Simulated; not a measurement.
## 1T-ZrS2 monolayer in a perpendicular field

Aim: how the 1T-ZrS2 monolayer screens a field along its normal, and what the field does to its bands. A positive field points along +c.

Main program and level: unnamed code; plane-wave DFT, r2SCAN-D4, built-in PAW.

### Step 1. The structure

The cell holds 3 atoms: 2 S and 1 Zr. Cell: a = 3.680 Å, b = 3.680 Å, c = 21.151 Å, α = 90.0°, β = 90.0°, γ = 120.0°. Vacuum lies along c.

### Step 2. Relaxation

The starting cell is a guess, so the in-plane lattice and the atoms are relaxed first, with the slab cut off from its images along the normal. The program lengthens the vector along the normal by itself, so c and the volume that it reports differ from the typed ones.

Input file input.yaml:

```yaml
crystal:
  lattice:
    - [3.68, 0.0, 0.0]
    - [-1.84, 3.1869734859, 0.0]
    - [0.0, 0.0, 21.1508041302]
  atoms:
    - { symbol: S, position: [0.6666666667, 0.3333333333, 0.4255157366] }
    - { symbol: Zr, position: [0.0, 0.0, 0.5] }
    - { symbol: S, position: [0.3333333333, 0.6666666667, 0.5744842634] }
  periodic: [true, true, false]
kpoints:
  mp_grid: { grid: [12, 12, 1] }
hamiltonian:
  xc: r2scan
  dispersion: d4
scf:
  occupations: { method: fermi_dirac, width: 0.05 }
  convergence: { dr2_threshold: 1.0e-09 }
relax:
  f_tol: 0.004
  max_steps: 90
  cell: {}
output:
  write_potential: true
  write_density: true
  volumetric_format: npy
```

On the command line:

```
$ dft run input.yaml --threads 4 --pin off --max-ram 6144MiB --backend cpu --events-out ev --progress --plain --runs-dir out
```

Numbers of over 12 decimals in the logs are rounded to 6 here.

What it wrote:

```text
Warning: crystal.periodic: the lattice vector that does not repeat stood 0.000° off the slab's normal, 21.151 Å along it as the deck builds it. The run solves the slab on a vector along the normal, 30.102 Å long, with every atom where it was (on the deck's vector they left 18.00 Å outside them, and the widest stretch free of ions among them is 1.58 Å). A fractional position that the run reports is one of the run's ce [...]
Warning: relax.cell: scf.convergence.dr2_threshold = 1e-9 eV is looser than the 1.73466907393e-10 eV advised for a relaxation that steers and ends on the stress (1e-10 eV for each atom of the cell: 3, times the square of relax.cell.stress_2d_tol = 0.05 N/m over 13.2 Å (the atoms' height at the walk's start and 5 Å past either face), 3.802e-2 GPa, over a crystal's default 0.05). What an SCF threshold leaves in a stress goes as its square root, and in the free energy as the threshold itself, and one threshold admits the most on a small cell: [figures from the program's tests cut] Set scf.convergence.dr2_threshold to 1.73466907393e-10 eV or tighter. [rest of the remark cut]
crystal.periodic: the lattice vector that does not repeat stood 0.000° off the slab's normal, 21.151 Å along it as the deck builds it. The run solves the slab on a vector along the normal, 30.102 Å long, with every atom where it was (on the deck's vector they left 18.00 Å outside them, and the widest stretch free of ions among them is 1.58 Å). A fractional position that the run reports is one of the run's cell, which [...]
Engine: dft, aarch64-unknown-linux-gnu
Pseudopotentials: kind: paw
Pseudopotential: S, paw, valence charge 6, recommended cutoff 500 eV (meta_gga), S.paw
Pseudopotential: Zr, paw, valence charge 12, recommended cutoff 500 eV (meta_gga), Zr.paw
Functional definition: r2SCAN
  parameter k0 = 0.174
  parameter k1 = 0.065
  parameter a1 = 4.9479
  exchange = r2scan_x(k0 = k0, k1 = k1, a1 = a1)
  correlation = r2scan_c
Crystal: 3 atoms, lattice volume = 353.034 Å³
Basis set: ecut = 500 eV, 9013 PW (Γ), exchange–correlation on 108×108×900 points (64 copies of the dense FFT grid, shifted against one another)
Bands: 16, of which v1, the nominal top of the filled ones, is band 12 counted from 1 (11 counted from 0)
Symmetry: 12 space group operations
Space group: P-3m1 (ITA 164), of the structure as read, at distance tolerance 7.1e-5 Å
k-points: 19 of 144
Non-local potential: S, projectors of the file, l = 0: 2, l = 1: 2, l = 2: 2
Non-local potential: Zr, projectors of the file, l = 0: 3, l = 1: 2, l = 2: 2, l = 3: 2
PAW form: soft (Blöchl's): semilocal exchange-correlation on the pseudo side does not see the compensation charge
PAW frozen core: S, regenerated for the run's functional (the file was generated under x = pbe(κ = 0.804, μ = 0.219515), c = pbe(β = 0.066725))
PAW frozen core: Zr, regenerated for the run's functional (the file was generated under x = pbe(κ = 0.804, μ = 0.219515), c = pbe(β = 0.066725))
PAW one-centre angular grid: S, 302 points (default); XC on 160 Gauss nodes
PAW one-centre angular grid: Zr, 590 points (default); XC on 160 Gauss nodes
Initial density: superposition of atomic densities (neutral atoms: chi_scale 0, normalization atom), corrected by the library's trained network
Initial wavefunctions: pseudopotential atomic-orbital guess
Functional: x = r2scan, c = r2scan; τ floored in thin density (d = 2e-4 eV/Å³)
SCF iter   1: F=—  HF=-6011.967195 eV  |F-HF|=—  |Δ(HF+E_count)|=         —  Δρ=3.64e-3  dr2=1.32e-1  dr2_τ=3.05e-2  ethr=1.77e-3  ⟨swp⟩=11.4  Hψ=2618  notcnv=0
preconditioner: auto → none  [insulator: Δε(μ)=1.244 eV  Ē_g=8.052 eV  σ=0.050 eV  W_gap=1.00  n_scr=16 (ndim 8)  ℏωp=7.9 eV  f_vac=0.768  D(μ)=0.00/eV (n_scr^D=0)  ε∞_Penn≈2.0]
SCF iter   2: F=—  HF=-6012.009386 eV  |F-HF|=—  |Δ(HF+E_count)|=   4.22e-2  Δρ=4.17e-3  dr2=2.20e-1  dr2_τ=1.24e-2  ethr=5.52e-4  ⟨swp⟩=4.4  Hψ=891  notcnv=0
SCF iter   3: F=—  HF=-6011.970537 eV  |F-HF|=—  |Δ(HF+E_count)|=   3.88e-2  Δρ=1.28e-3  dr2=4.05e-3  dr2_τ=1.71e-4  ethr=5.52e-4  ⟨swp⟩=3.2  Hψ=610  notcnv=0
SCF iter   4: F=—  HF=-6011.971391 eV  |F-HF|=—  |Δ(HF+E_count)|=   8.54e-4  Δρ=2.68e-4  dr2=5.66e-4  dr2_τ=4.31e-5  ethr=1.69e-5  ⟨swp⟩=2.8  Hψ=566  notcnv=0
SCF iter   5: F=—  HF=-6011.971444 eV  |F-HF|=—  |Δ(HF+E_count)|=   5.30e-5  Δρ=6.16e-5  dr2=9.30e-6  dr2_τ=3.69e-7  ethr=2.36e-6  ⟨swp⟩=3.1  Hψ=532  notcnv=0
SCF iter   6: F=—  HF=-6011.971462 eV  |F-HF|=—  |Δ(HF+E_count)|=   1.81e-5  Δρ=1.72e-5  dr2=2.20e-6  dr2_τ=9.15e-8  ethr=3.87e-8  ⟨swp⟩=3.4  Hψ=687  notcnv=0
SCF iter   7: F=—  HF=-6011.971469 eV  |F-HF|=—  |Δ(HF+E_count)|=   7.23e-6  Δρ=6.28e-6  dr2=3.70e-7  dr2_τ=4.98e-9  ethr=9.15e-9  ⟨swp⟩=2.8  Hψ=501  notcnv=0
SCF iter   8: F=—  HF=-6011.971469 eV  |F-HF|=—  |Δ(HF+E_count)|=   2.10e-8  Δρ=8.81e-7  dr2=2.17e-9  dr2_τ=3.93e-10  ethr=1.54e-9  ⟨swp⟩=2.8  Hψ=569  notcnv=0
SCF iter   9: F=-6011.971469 eV  HF=-6011.971469 eV  |F-HF|=2.73e-12  |Δ(HF+E_count)|=   2.06e-9  Δρ=2.84e-7  dr2=3.01e-10  dr2_τ=2.10e-11  ethr=4.17e-12  ⟨swp⟩=12.8  Hψ=2627  notcnv=0
SCF 1 converged in 9 iterations: F = -6011.971469 eV  dr2 = 3.01e-10
  greatest PAW one-centre occupation: 0.988 electrons in one spin orbital (limit 2), on the Zr atom at site 1 (counted from 0), in its partial waves of l = 0
relax step   1: F+E_penalty+E_count = -6011.97146946 eV  Δ(F+E_penalty+E_count) = +0.000e0 eV  max|allowed force component| = 1.496e0 eV/Å  Δτ_max = 0.0000 Å  P = -2.891 N/m  Ω = 353.034 Å³  fix = [c, alpha, beta]  reactions: c +0.000 N/m  (9 SCF iters, accepted)
Crystal: 3 atoms, lattice volume = 351.581 Å³
Basis set: ecut = 500 eV, 8977 PW (Γ), exchange–correlation on 108×108×900 points (64 copies of the dense FFT grid, shifted against one another)
Initial density: handed on by an earlier stage of this run
Initial wavefunctions: those handed on with the density
iter 1 solved again at ethr=1.48e-3 eV; its pass at ethr=3.10e-3 eV (dr2=3.55e-1 eV) is discarded
SCF iter   1: F=—  HF=-6011.993258 eV  |F-HF|=—  |Δ(HF+E_count)|=         —  Δρ=5.31e-3  dr2=4.08e-1  dr2_τ=2.86e-1  ethr=1.48e-3  ⟨swp⟩=1.5  Hψ=3063  notcnv=0
preconditioner: auto → none  [insulator: Δε(μ)=1.586 eV  Ē_g=8.243 eV  σ=0.050 eV  W_gap=1.00  n_scr=16 (ndim 8)  ℏωp=7.9 eV  f_vac=0.782  D(μ)=0.00/eV (n_scr^D=0)  ε∞_Penn≈1.9]
SCF iter   2: F=—  HF=-6012.239612 eV  |F-HF|=—  |Δ(HF+E_count)|=   2.46e-1  Δρ=5.87e-3  dr2=4.76e-1  dr2_τ=1.99e-2  ethr=1.48e-3  ⟨swp⟩=4.4  Hψ=780  notcnv=0
[...]
Crystal: 3 atoms, lattice volume = 354.541 Å³
Basis set: ecut = 500 eV, 9049 PW (Γ), exchange–correlation on 108×108×900 points (64 copies of the dense FFT grid, shifted against one another)
iter 1 solved again at ethr=2.12e-4 eV; its pass at ethr=3.10e-3 eV (dr2=5.09e-2 eV) is discarded
SCF iter   1: F=—  HF=-6012.221227 eV  |F-HF|=—  |Δ(HF+E_count)|=         —  Δρ=1.84e-3  dr2=4.96e-2  dr2_τ=3.35e-2  ethr=2.12e-4  ⟨swp⟩=2.1  Hψ=2885  notcnv=0
preconditioner: auto → none  [insulator: Δε(μ)=1.637 eV  Ē_g=8.285 eV  σ=0.050 eV  W_gap=1.00  n_scr=16 (ndim 8)  ℏωp=7.9 eV  f_vac=0.776  D(μ)=0.00/eV (n_scr^D=0)  ε∞_Penn≈1.9]
SCF iter   2: F=—  HF=-6012.193486 eV  |F-HF|=—  |Δ(HF+E_count)|=   2.77e-2  Δρ=2.23e-3  dr2=6.73e-2  dr2_τ=2.92e-3  ethr=2.07e-4  ⟨swp⟩=3.8  Hψ=748  notcnv=0
SCF iter   3: F=—  HF=-6012.180004 eV  |F-HF|=—  |Δ(HF+E_count)|=   1.35e-2  Δρ=4.84e-4  dr2=1.17e-3  dr2_τ=2.10e-5  ethr=2.07e-4  ⟨swp⟩=2.5  Hψ=515  notcnv=0
SCF iter   4: F=—  HF=-6012.179803 eV  |F-HF|=—  |Δ(HF+E_count)|=   2.01e-4  Δρ=1.01e-4  dr2=2.41e-5  dr2_τ=4.10e-6  ethr=4.89e-6  ⟨swp⟩=3.7  Hψ=636  notcnv=0
SCF iter   5: F=—  HF=-6012.179823 eV  |F-HF|=—  |Δ(HF+E_count)|=   2.06e-5  Δρ=3.01e-5  dr2=4.88e-6  dr2_τ=4.73e-7  ethr=1.01e-7  ⟨swp⟩=3.3  Hψ=691  notcnv=0
SCF iter   6: F=—  HF=-6012.179823 eV  |F-HF|=—  |Δ(HF+E_count)|=   9.59e-8  Δρ=1.06e-5  dr2=2.43e-7  dr2_τ=4.21e-8  ethr=2.03e-8  ⟨swp⟩=2.9  Hψ=569  notcnv=0
SCF iter   7: F=—  HF=-6012.179832 eV  |F-HF|=—  |Δ(HF+E_count)|=   8.39e-6  Δρ=1.70e-6  dr2=2.28e-8  dr2_τ=2.93e-9  ethr=1.01e-9  ⟨swp⟩=3.7  Hψ=736  notcnv=0
SCF iter   8: F=—  HF=-6012.179832 eV  |F-HF|=—  |Δ(HF+E_count)|=   2.42e-9  Δρ=4.31e-7  dr2=1.03e-9  dr2_τ=4.47e-11  ethr=9.49e-11  ⟨swp⟩=3.0  Hψ=581  notcnv=0
SCF iter   9: F=-6012.179832 eV  HF=-6012.179832 eV  |F-HF|=4.55e-12  |Δ(HF+E_count)|=  8.91e-11  Δρ=8.11e-8  dr2=2.51e-11  dr2_τ=4.10e-12  ethr=4.17e-12  ⟨swp⟩=12.0  Hψ=2389  notcnv=0
SCF 3 converged in 9 iterations: F = -6012.179832 eV  dr2 = 2.51e-11
  greatest PAW one-centre occupation: 0.988 electrons in one spin orbital (limit 2), on the Zr atom at site 1 (counted from 0), in its partial waves of l = 1
relax step   3: F+E_penalty+E_count = -6012.17983165 eV  Δ(F+E_penalty+E_count) = -4.705e-2 eV  max|allowed force component| = 5.769e-2 eV/Å  Δτ_max = 0.0601 Å  P = -0.219 N/m  Ω = 354.541 Å³  energy of the carried Pulay correction = -7.050e-5 eV  fix = [c, alpha, beta]  reactions: c -0.000 N/m  (9 SCF iters, accepted)
[...]
relax step   4: F+E_penalty+E_count = -6012.18019074 eV  Δ(F+E_penalty+E_count) = -3.591e-4 eV  max|allowed force component| = 2.126e-3 eV/Å  Δτ_max = 0.0036 Å  P = -0.026 N/m  Ω = 354.072 Å³  energy of the carried Pulay correction = -4.859e-5 eV  fix = [c, alpha, beta]  reactions: c -0.000 N/m  (7 SCF iters, accepted)
Initial wavefunctions: pseudopotential atomic-orbital guess (no wavefunctions were taken with the density)
iter 1 solved again at ethr=6.05e-8 eV; its pass at ethr=3.10e-3 eV (dr2=1.45e-5 eV) is discarded
SCF iter   1: F=—  HF=-6012.180216 eV  |F-HF|=—  |Δ(HF+E_count)|=         —  Δρ=3.09e-6  dr2=3.43e-9  dr2_τ=2.17e-8  ethr=6.05e-8  ⟨swp⟩=6.1  Hψ=4284  notcnv=0
preconditioner: auto → none  [insulator: Δε(μ)=1.568 eV  Ē_g=8.243 eV  σ=0.050 eV  W_gap=1.00  n_scr=16 (ndim 8)  ℏωp=7.9 eV  f_vac=0.776  D(μ)=0.00/eV (n_scr^D=0)  ε∞_Penn≈1.9]
SCF iter   2: F=—  HF=-6012.180237 eV  |F-HF|=—  |Δ(HF+E_count)|=   2.16e-5  Δρ=1.69e-6  dr2=3.08e-9  dr2_τ=1.96e-9  ethr=1.43e-11  ⟨swp⟩=5.9  Hψ=1156  notcnv=0
SCF iter   3: F=—  HF=-6012.180240 eV  |F-HF|=—  |Δ(HF+E_count)|=   2.54e-6  Δρ=1.02e-6  dr2=1.44e-9  dr2_τ=5.15e-10  ethr=1.28e-11  ⟨swp⟩=3.7  Hψ=673  notcnv=0
SCF iter   4: F=-6012.180241 eV  HF=-6012.180241 eV  |F-HF|=2.88e-8  |Δ(HF+E_count)|=   1.55e-6  Δρ=1.96e-7  dr2=5.51e-11  dr2_τ=3.95e-11  ethr=4.17e-12  ⟨swp⟩=17.2  Hψ=2887  notcnv=0
SCF 5 converged in 4 iterations: F = -6012.180241 eV  dr2 = 5.51e-11
relax step   5: F+E_penalty+E_count = -6012.18024146 eV  Δ(F+E_penalty+E_count) = -5.072e-5 eV  max|allowed force component| = 2.124e-3 eV/Å  Δτ_max = 0.0000 Å  P = -0.026 N/m  Ω = 354.072 Å³  fix = [c, alpha, beta]  reactions: c -0.000 N/m  stress off target by 2.62e-2 N/m on what of the cell is left free  SCF on the basis re-selected at this cell (its energy is not comparable with the rows above)  (4 SCF iters)
basis re-selected at this cell: Δ(F+E_penalty+E_count) = -5.072e-5 eV, ΔP = -0.001 N/m vs the last step (what re-selecting the basis moved, of the pressure what is left beyond the Pulay correction that the steps carried, after the strain that the cell walked since its last selection, with what the two solves' SCF thresholds leave and, on support functions, any second-order correction that the steps lacked; it is no m [...]
WARN: The output density's exchange-correlation potential varies sharply where the density is thin. Do not read a vacuum level from v_tot or v_xc, or from such a field of the output density. On a cell that repeats whose density bears no net charge and no dipole along the vacuum's axis use v_es (v_loc + v_h of the components); under efield.dipole_correction with no amplitude use v_es + v_field, which holds any externa [...]
SCF converged after 4 iterations
Free energy (F): -6012.180241 eV
Harris-Foulkes:  -6012.180241 eV  (|F-HF|=2.88e-8)
Internal energy: -6012.180241 eV  (E = F + TS)
E sigma→0 (E₀):  -6012.180241 eV
Entropy (-TS):   -0.000000 eV (-0.000 meV/atom)
Fermi energy:    -6.043255 eV
--- Per-component energies (eV) ---
  E_band       = -505.055982
  E_kinetic    = 545.073383
  E_local      = -28438.495235  (includes V_loc(G=0)·N_el)
  E_nonlocal   = 133.450214
  E_hartree    = 13862.136058
  E_xc         = -340.035787
  E_vxc        = -401.175119  (∫ρ·V_xc dr)
  E_paw        = -4188.966837  (= ΣΔE_a)
  E_vpaw       = -89.693398  (= ΣTr[D̂ρ^β])
  E_aug_tail   = 0.000011  (compensation charges beyond the density's cutoff)
  E_vtau       = 21.511337  (kinetic-family band-sum trace: ∫τ·v_τ [+ j·A + Jᵃ·Aᵃ] dr)
  E_ewald      = 12415.228597
  E_disp       = -0.186370  (pairwise vdW)
  E_core_change = -0.384275  (= ΣΔE_core)
  E_smearing   = -0.000000  (= −TS)
  E_closure    = 0.000000  (closes the sum)
  Σ components = -6012.180241   (vs F -6012.180241, Δ=0.00e0)
--- Forces (eV/Å), atoms counted from 1 ---
  atom   1  S      0.00000000     0.00000000     0.00212425
  atom   2  Zr     0.00000000    -0.00000000     0.00000000
  atom   3  S      0.00000000    -0.00000000    -0.00212425
  max |Σ_I F_I| component: 2.78e-17 eV/Å
--- 2D stress c σ (N/m, compression-positive) ---
       -0.026228      -0.000000      -0.000000
       -0.000000      -0.026228       0.000000
       -0.000000       0.000000      -0.000000
  P = ½ c Tr σ = -0.0262 N/m
--- Band table (eV; the first three rows and the last of 19) ---
  k-point 0: bands = [... 8 lower, -9.5388, -7.5706, -6.8040, -6.8040, -4.7721, -4.7721, -3.7079, -1.1443]
  k-point 1: bands = [... 8 lower, -9.4958, -7.4132, -7.2410, -6.9936, -4.6986, -4.5314, -3.6242, -1.4814]
  k-point 2: bands = [... 8 lower, -9.3888, -8.1571, -7.3539, -7.1593, -4.7242, -4.0391, -3.3946, -1.8662]
  k-point 18: bands = [... 8 lower, -9.8895, -8.5842, -8.5842, -8.3303, -4.0481, -3.2169, -3.2169, -1.1050]
  the weakly bound empty levels are not read free of the cell's end (no_gap_told)
--- Relaxed structure (4 steps of the walk, 4 accepted, 1 SCFs on fresh bases) ---
  F+E_penalty+E_count = -6012.18024146 eV   max|allowed force component| = 2.124e-3 eV/Å   (the final SCF, on the basis selected at the relaxed cell)
  cell:  # Å, volume = 354.0721 Å³
    - [3.685409, 0, 0]
    - [-1.842704, 3.191658, 0]
    - [0, 0, 30.101608]
  atoms:
    - { symbol: S, position: [0.666667, 0.333333, 0.303588] }
    - { symbol: Zr, position: [0, 0, 0.351323] }
    - { symbol: S, position: [0.333333, 0.666667, 0.399059] }
```

Run time: 31 s. Hardware: 4 threads of Arm Neoverse V2, shared host; peak memory 1.3 GiB; 2 min of CPU time.

Relaxation path:

```tsv
step	energy less that of the first step (eV)	largest force component (eV/Å)	volume (Å³)
1	0.0000	1.4957	353.03
2	-0.1613	0.7576	351.58
3	-0.2084	0.0577	354.54
4	-0.2087	0.0021	354.07
5*	-0.2088	0.0021	354.07
```

Relaxation steps marked * repeat the geometry before them on a plane-wave basis chosen anew for their cell, so energy and pressure can jump there.

Forces are held to the 12 operations that the run works with; a distortion that breaks them can't arise in this run.

```tsv
cell as run	before	after	change
a (Å)	3.680	3.685	+0.1 %
b (Å)	3.680	3.685	+0.1 %
```

The atoms that moved most (Å, along periodic axes as changes of fractional coordinates times the final cell, across vacuum about the mean position):

```tsv
atom	dx	dy	dz	length
S3	0.000	0.000	-0.138	0.138
S1	0.000	0.000	0.138	0.138
```

The relaxed structure:

```xyz
3
Lattice="3.6854 0.0000 0.0000 -1.8427 3.1917 0.0000 0.0000 0.0000 30.1016" Properties=species:S:1:pos:R:3
S     1.8427    1.0639    9.1385
Zr    0.0000    0.0000   10.5754
S     0.0000    2.1278   12.0123
```

The lattice constant a goes from 3.680 to 3.685 Å.

[end of part 1 of 3]

[Logs are printed without paths, hosts, clocks, repeated set-up lines and the standing remarks that a program may print on its own settings, such as how far it seeks lower states.]

[Hosts, paths, dates, database ids (printed as entryN), source tags and the programs' standing remarks are cut or masked in the printed files.]

[Maps of the electrostatic potential energy from the program leave out the sawtooth potential of an applied field or a dipole correction, so their vacuum need not be flat; planar profiles and work functions include it.]
